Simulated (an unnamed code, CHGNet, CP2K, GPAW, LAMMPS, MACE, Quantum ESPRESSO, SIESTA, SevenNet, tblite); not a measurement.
# Glassy 62SiO2-21B2O3-8Na2O-8MgO (mol %) (80 atoms) in CP2K, part 2 of 2

Wanted: CP2K inputs and outputs for glassy 62SiO2-21B2O3-8Na2O-8MgO (mol %) (80 atoms), checked against a plane-wave reference.

Program: CP2K 2026.2; the method stands at each step. Banners, paths, timers and routine set-up lines are dropped from the logs unmarked, and long logs keep their key lines alone; longer cuts are marked.

So far. Step 2 (PBE, DZVP-MOLOPT-SR, 1200/50 Ry, OT DIIS): Forces lie 16 % from the reference's. Step 3 (PBE, DZVP-MOLOPT-SR, 1200/50 Ry, TC2 filter 1e-06, SCF …): Against the first run (16 %), the force difference from the reference is 18 % (8 SCF steps against 36).

## 4. PBE, DZVP-MOLOPT-SR, 420/50 Ry, OT DIIS

Method: Kohn-Sham DFT, PBE, GTH-PBE pseudopotentials, Gaussian and plane waves, DZVP-MOLOPT-SR-GTH, orbital transformation.

Input file input.inp:

```
&GLOBAL
  PROJECT cell
  RUN_TYPE ENERGY_FORCE
  PRINT_LEVEL LOW
&END GLOBAL
&FORCE_EVAL
  METHOD QS
  STRESS_TENSOR ANALYTICAL
  &DFT
    BASIS_SET_FILE_NAME BASIS_MOLOPT
    POTENTIAL_FILE_NAME GTH_POTENTIALS
    &MGRID
      CUTOFF 420
      REL_CUTOFF 50
    &END MGRID
    &QS
      EPS_DEFAULT 1.0E-12
    &END QS
    &SCF
      SCF_GUESS ATOMIC
      EPS_SCF 1.0E-06
      MAX_SCF 30
      &OT
        MINIMIZER DIIS
        PRECONDITIONER FULL_ALL
        ENERGY_GAP 0.001
      &END OT
      &OUTER_SCF
        EPS_SCF 1.0E-06
        MAX_SCF 8
      &END OUTER_SCF
      &PRINT
        &RESTART OFF
        &END RESTART
      &END PRINT
    &END SCF
    &XC
      &XC_FUNCTIONAL PBE
      &END XC_FUNCTIONAL
    &END XC
    &PRINT
      &MULLIKEN ON
      &END MULLIKEN
      &HIRSHFELD ON
        SHAPE_FUNCTION DENSITY
      &END HIRSHFELD
      &MO_CUBES
        NHOMO 1
        NLUMO 4
        WRITE_CUBE F
      &END MO_CUBES
    &END PRINT
  &END DFT
  &SUBSYS
    &CELL
      A 9.86421 0.00000 0.00000
      B 0.00000 9.86421 0.00000
      C 0.00000 0.00000 9.86421
    &END CELL
    &COORD
      SCALED
      Si 0.34378 0.03819 0.50832
      Si 0.01744 0.04948 0.28871
      Si 0.67708 0.32850 0.48430
      Si 0.90288 0.65090 0.10724
      Si 0.92557 0.44759 0.34335
      Si 0.42980 0.53790 0.45150
      Si 0.13729 0.57099 0.52649
      Si 0.70200 0.04741 0.18205
      Si 0.08236 0.14721 0.59032
      Si 0.19358 0.55296 0.04996
      Si 0.74969 0.87094 0.66826
      Si 0.23030 0.69928 0.79496
      Si 0.11626 0.28482 0.13218
      Si 0.01629 0.91950 0.81418
      Si 0.61359 0.59713 0.14222
      B 0.37227 0.69479 0.20192
      B 0.43818 0.96871 0.24639
      B 0.49329 0.73133 0.66218
      B 0.88874 0.35509 0.69216
      B 0.16692 0.83451 0.40646
[... 56 atom lines left out ...]
      O 0.88224 0.83570 0.76258
      O 0.73583 0.95950 0.04205
      O 0.48364 0.00636 0.58803
      O 0.59361 0.43448 0.13143
    &END COORD
    &KIND Si
      BASIS_SET DZVP-MOLOPT-SR-GTH-q4
      POTENTIAL GTH-PBE-q4
    &END KIND
    &KIND B
      BASIS_SET DZVP-MOLOPT-SR-GTH-q3
      POTENTIAL GTH-PBE-q3
    &END KIND
    &KIND Na
      BASIS_SET DZVP-MOLOPT-SR-GTH-q9
      POTENTIAL GTH-PBE-q9
    &END KIND
    &KIND Mg
      BASIS_SET DZVP-MOLOPT-SR-GTH-q10
      POTENTIAL GTH-PBE-q10
    &END KIND
    &KIND O
      BASIS_SET DZVP-MOLOPT-SR-GTH-q6
      POTENTIAL GTH-PBE-q6
    &END KIND
  &END SUBSYS
  &PRINT
    &FORCES ON
    &END FORCES
    &STRESS_TENSOR ON
    &END STRESS_TENSOR
  &END PRINT
&END FORCE_EVAL
```

Command:

```sh
$ OMP_NUM_THREADS=2 cp2k.psmp -i input.inp > output.txt
```

Numbers of over 12 decimals in the logs are rounded to 6 here.

What it wrote:

```text
CP2K| version string:                                       CP2K version 2026.2
 CP2K| Input file name                                                 input.inp
 GLOBAL| Basis set file name                                        BASIS_MOLOPT
 GLOBAL| Potential file name                                      GTH_POTENTIALS
 GLOBAL| Run type                                                   ENERGY_FORCE
 GLOBAL| Total number of message passing processes                             1
 GLOBAL| Number of threads for this process                                    2
[... lines left out ...]
 Number of electrons:                                                        440
[... lines left out ...]
  Step     Update method    Convergence         Total energy    Change
[... lines left out ...]
  Total energy:                                             -1194.388571
[... lines left out ...]
  Step     Update method    Convergence         Total energy    Change
[... lines left out ...]
  *** SCF run converged in     6 steps ***
[... lines left out ...]
  Total energy:                                             -1194.389809
[... lines left out ...]
  outer SCF loop converged in   2 iterations or   36 steps
[... lines left out ...]
 Fermi Energy [eV] :    4.548222
  Using OT eigensolver for additional unoccupied orbitals spin            1
  Lowest Eigenvalues of the unoccupied subspace spin            1
 OT| Eigensolver reached convergence in 271 iterations
       0.22336489      0.26534086      0.28119370      0.29399670
 HOMO - LUMO gap [eV] :    1.529846
 ENERGY| Total FORCE_EVAL ( QS ) energy [hartree]          -1194.389809
 FORCES| Atomic forces [hartree/bohr]
 FORCES|   Atom     x               y               z               |f|
 FORCES|      1  1.03535894E-02 -1.79858900E-02 -2.68137131E-02   3.39066993E-02
 FORCES|      2 -2.03836267E-02  1.54846347E-02  4.19147393E-02   4.91132520E-02
 FORCES|      3  9.24892980E-03 -2.13285610E-02  2.11382881E-02   3.14209713E-02
[...]
FORCES|     79 -2.25946135E-02 -1.41722495E-02  2.56395390E-03   2.67944598E-02
 FORCES|     80 -1.37107599E-02 -1.88181102E-02  6.61056827E-03   2.42034259E-02
 FORCES| Sum     5.78995488E-02 -4.64520719E-02  2.87801023E-02
 FORCES| Total atomic force                                       7.96143644E-02
 STRESS| Analytical stress tensor [bar]
 STRESS|                        x                   y                   z
 STRESS|      x       -9.23737902647E+03  -3.70466832209E+01  -7.30455792619E+03
 STRESS|      y       -3.70466832209E+01   6.63350287843E+03   4.47391084600E+03
 STRESS|      z       -7.30455792619E+03   4.47391084600E+03   2.79786456477E+04
 STRESS| 1/3 Trace                                             8.45825649988E+03
```

Compared with the plane-wave run:

```
r.m.s. force component                           : 1.047 eV/Å
r.m.s. difference of force components            : 454.6 meV/Å
longest difference of force vectors              : 4455 meV/Å
force difference over r.m.s. force               : 51.57 %
slope of forces against the reference's          : 1.072
correlation of force components                  : 0.9028
gap (highest filled to lowest empty level) : 1.53 eV
gap difference                                   : -0.2741 eV
pressure                                         : 0.8458 GPa
pressure difference                              : 0.7775 GPa
energy less the same-level run's                 : -8.857 meV/atom
r.m.s. force difference from the same-level run  : 392.4 meV/Å
```

This is a coarse setting, run to see what it loses.

Against the first run (16 %), the force difference from the reference is 52 %: the grid matters here.

The difference per atom is largest on Mg (4.3 eV/Å on average, against 1.2 on Na). The forces add up to 4.1 eV/Å instead of zero, usually a sign of too coarse a grid.

## 5. A run with a doubtful setting

Edit input.inp of step 4 so:

```diff
@@ -12,4 +12,5 @@
     &MGRID
-      CUTOFF 420
+      CUTOFF 1200
       REL_CUTOFF 50
+      NGRIDS 5
     &END MGRID
@@ -21,3 +22,3 @@
       EPS_SCF 1.0E-06
-      MAX_SCF 30
+      MAX_SCF 25
       &OT
@@ -29,3 +30,3 @@
         EPS_SCF 1.0E-06
-        MAX_SCF 8
+        MAX_SCF 2
       &END OUTER_SCF
@@ -37,3 +38,3 @@
     &XC
-      &XC_FUNCTIONAL PBE
+      &XC_FUNCTIONAL PBE96
       &END XC_FUNCTIONAL
```

What it wrote:

```text
*   ___                                                                       *
 *  /   \                                                                      *
 * [ABORT]                                                                     *
 *  \___/                   invalid value for enumeration:PBE96                *
 *    |                                                                        *
 *  O/|                                                                        *
 * /| |                                                                        *
```

The program stopped at the start. The fault in the input: an unknown functional (functional pbe96).

## 6. All runs compared

Differences are against the plane-wave reference, forces as r.m.s. over components; share is that over the reference's r.m.s. force, slope the least-squares factor from reference forces to these. Total energies of different programs have different zeros and aren't compared.

| run | Δ force, r.m.s. (meV/Å) | share (%) | slope | Δ pressure (GPa) | Δ gap (eV) | cores |
| --- | --- | --- | --- | --- | --- | --- |
| reference | - | - | - | - | - | 4 |
| CP2K PBE, DZVP-MOLOPT-SR, 1200/50 Ry, OT DIIS | 144 | 16.4 | 1.063 | 0.728 | -0.270 | 2 |
| CP2K PBE, DZVP-MOLOPT-SR, 1200/50 Ry, TC2 filter 1e-06, SCF 1e-06 | 159 | 18.1 | 1.078 | 0.767 | - | 2 |
| CP2K PBE, DZVP-MOLOPT-SR, 420/50 Ry, OT DIIS (coarse) | 455 | 51.6 | 1.072 | 0.777 | -0.274 | 2 |

Rows marked coarse were listed beforehand as settings not expected to be converged; some can still land near the reference.

Symmetry, cutoffs, thresholds, outputs and thread counts weren't matched or tuned between programs.

Mean charges by element (e), by run and scheme:

| run | scheme | Si | B | Na | Mg | O |
| --- | --- | --- | --- | --- | --- | --- |
| CP2K PBE, DZVP-MOLOPT-SR, 1200/50 Ry, OT DIIS | Mulliken | +0.84 | +0.32 | +0.86 | +1.32 | -0.45 |
| CP2K PBE, DZVP-MOLOPT-SR, 1200/50 Ry, OT DIIS | Hirshfeld | +0.55 | +0.25 | +0.35 | +0.56 | -0.27 |
| CP2K PBE, DZVP-MOLOPT-SR, 1200/50 Ry, TC2 filter 1e-06, SCF 1e-06 | Mulliken | +0.85 | +0.32 | +0.86 | +1.32 | -0.45 |

Within one program, basis, potentials and functional, energies share a zero. Each run against its twin at the usual cutoff or grid and solver:

| run | twin | Δ energy (meV/atom) | Δ force, r.m.s. (meV/Å) |
| --- | --- | --- | --- |
| CP2K PBE, DZVP-MOLOPT-SR, 1200/50 Ry, TC2 filter 1e-06, SCF 1e-06 | DZVP-MOLOPT-SR, 1200/50 Ry, OT DIIS | 0.0827 | 50.1 |
| CP2K PBE, DZVP-MOLOPT-SR, 420/50 Ry, OT DIIS | DZVP-MOLOPT-SR, 1200/50 Ry, OT DIIS | -8.86 | 392 |

## 7. Summary of results

```json
{"nearest in forces": "CP2K PBE, DZVP-MOLOPT-SR, 1200/50 Ry, OT DIIS, 16 %"}
```

The PBE runs in local orbitals, coarse settings apart, differ by 16 % (CP2K PBE, DZVP-MOLOPT-SR, 1200/50 Ry, OT DIIS) to 18 % (CP2K PBE, DZVP-MOLOPT-SR, 1200/50 Ry, TC2 filter 1e-06, SCF 1e-06); basis, grid and potentials can all enter. Runs with settings chosen to be coarse differ by 52 % (CP2K PBE, DZVP-MOLOPT-SR, 420/50 Ry, OT DIIS), their programs' other errors included. At the same functional, the gap of these runs lies 0.27 eV below the reference's 1.80 eV. Charges hang on scheme and program or settings: among these rows the mean for Mg runs from +0.56 to +1.32 e. The potentials hold different valence shells: 424 electrons in the reference, 440 in CP2K with DZVP-MOLOPT-SR; this bears on differences. The reference's pressure holds the uncorrected Pulay stress of its 60 Ry basis, so small pressure differences, and their order, may be the reference's own error. The quench rate of 50 K/ps is many orders above laboratory rates, so the cell is likely richer in defects and strain than a real sample. The network of bonds at the start is that of the classical potential that made the cell, and needn't be the one that DFT or experiment would give. The reference's stress is far from hydrostatic: its diagonal is -1.8, -0.2, 2.2 GPa, compression counted positive. The electronic-structure runs sample only Γ, in a cell whose shortest periodic width is 10 Å.

[Also dropped from logs without a mark: logging warnings of Python, and SIESTA's first energy breakdown and zero terms.]

[Logs are printed without paths, hosts, clocks, repeated set-up lines and the standing remarks that a program may print on its own settings, such as how far it seeks lower states.]

[Hosts, paths, dates, database ids (printed as entryN), source tags and the programs' standing remarks are cut or masked in the printed files.]

[This study's Quantum ESPRESSO runs used version 7.5.]
